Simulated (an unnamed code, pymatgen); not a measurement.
**What cell gives these lines?**

A single-phase powder gives the lines below with neutrons of λ = 1.225 Å. It contains Tc and Cr.

Simulated with pymatgen: kinematic powder neutron diffraction, constant wavelength, bound coherent scattering lengths of natural elements, Lorentz factor 1/(sin² θ cos θ), nuclear scattering alone; isotropic B of 1.44 Å² (Tc) and 1.78 Å² (Cr). Listed are lines of intensity 0.5 or more between 0° and 70°.

```tsv
2θ (°)	I
11.479	9.2
23.075	5.2
29.948	8.3
33.754	26.0
34.262	100.0
34.916	23.5
35.764	1.8
41.286	3.1
41.715	1.6
49.121	11.0
49.351	21.3
50.619	0.9
51.210	5.3
54.938	1.6
58.039	2.0
60.002	1.2
60.703	26.2
60.928	13.1
61.676	12.3
62.196	23.4
62.231	1.1
65.837	0.7
66.053	2.1
```

Q: What are the crystal system, the lattice parameters and the possible space groups?

A cell with orthorhombic axes accounts for every line: 1/d² = h²/a² + k²/b² + l²/c². Least squares over the listed lines gives 1/a² = 0.115129, 1/b² = 0.056166 and 1/c² = 0.006664 Å⁻².

```
2θ (°)  1/d² obs  hkl  1/d² calc
11.479   0.02666  002    0.02666
23.075   0.10663  004    0.10663
29.948   0.17795  111    0.17796
33.754   0.22467  020    0.22466
34.262   0.23127  113    0.23127
34.916   0.23991  006    0.23991
35.764   0.25132  022    0.25132
41.286   0.33129  024    0.33129
41.715   0.33791  115    0.33790
49.121   0.46052  200    0.46051
49.351   0.46458  026    0.46458
50.619   0.48716  202    0.48717
51.210   0.49784  117    0.49785
54.938   0.56715  204    0.56714
```

(The table shows the first 14 lines; the rest index alike.) Cell: a = 2.9472 Å, b = 4.2195 Å, c = 12.2496 Å; volume 152.3 Å³. The axes may be named in another order, which changes the symbols below.

All indices obey h, k, l all odd or all even, so the lattice is face-centred (F). The space group sets no further condition on zones or rows. Absences alone leave F222, F2mm, Fm2m, Fmm2 and Fmmm; intensities must choose among them.

The lines alone don't give the cell's content. In the model, 4 formula units of Cr2Tc fill the cell, 12.7 Å³ a site, density 8.81 g/cm³.

The structure behind the pattern is Cr₂Tc in Fmmm (no. 69):

| site | atom | x | y | z |
| --- | --- | --- | --- | --- |
| 4a | Tc | 0 | 0 | 0 |
| 8i | Cr | 1/2 | 0 | 0.1726 |

A made-up structure: cell and coordinates come from a PBE relaxation of a made-up starting structure.

What the underlying runs cost (Cr2Tc), all on 4 threads of Arm Neoverse V2, shared host:

| program | run | level | atoms | k-mesh | cutoff | wall time |
| --- | --- | --- | --- | --- | --- | --- |
| pymatgen | neutron powder pattern | – | – | – | – | 1 s |
| unnamed code | cell relaxation | PBE, spin-polarised | 3 | 11×11×11 | 500 eV | 59 s |

[Logs are printed without paths, hosts, clocks, repeated set-up lines and the standing remarks that a program may print on its own settings, such as how far it seeks lower states.]

[A formula made up here can match a known compound.]
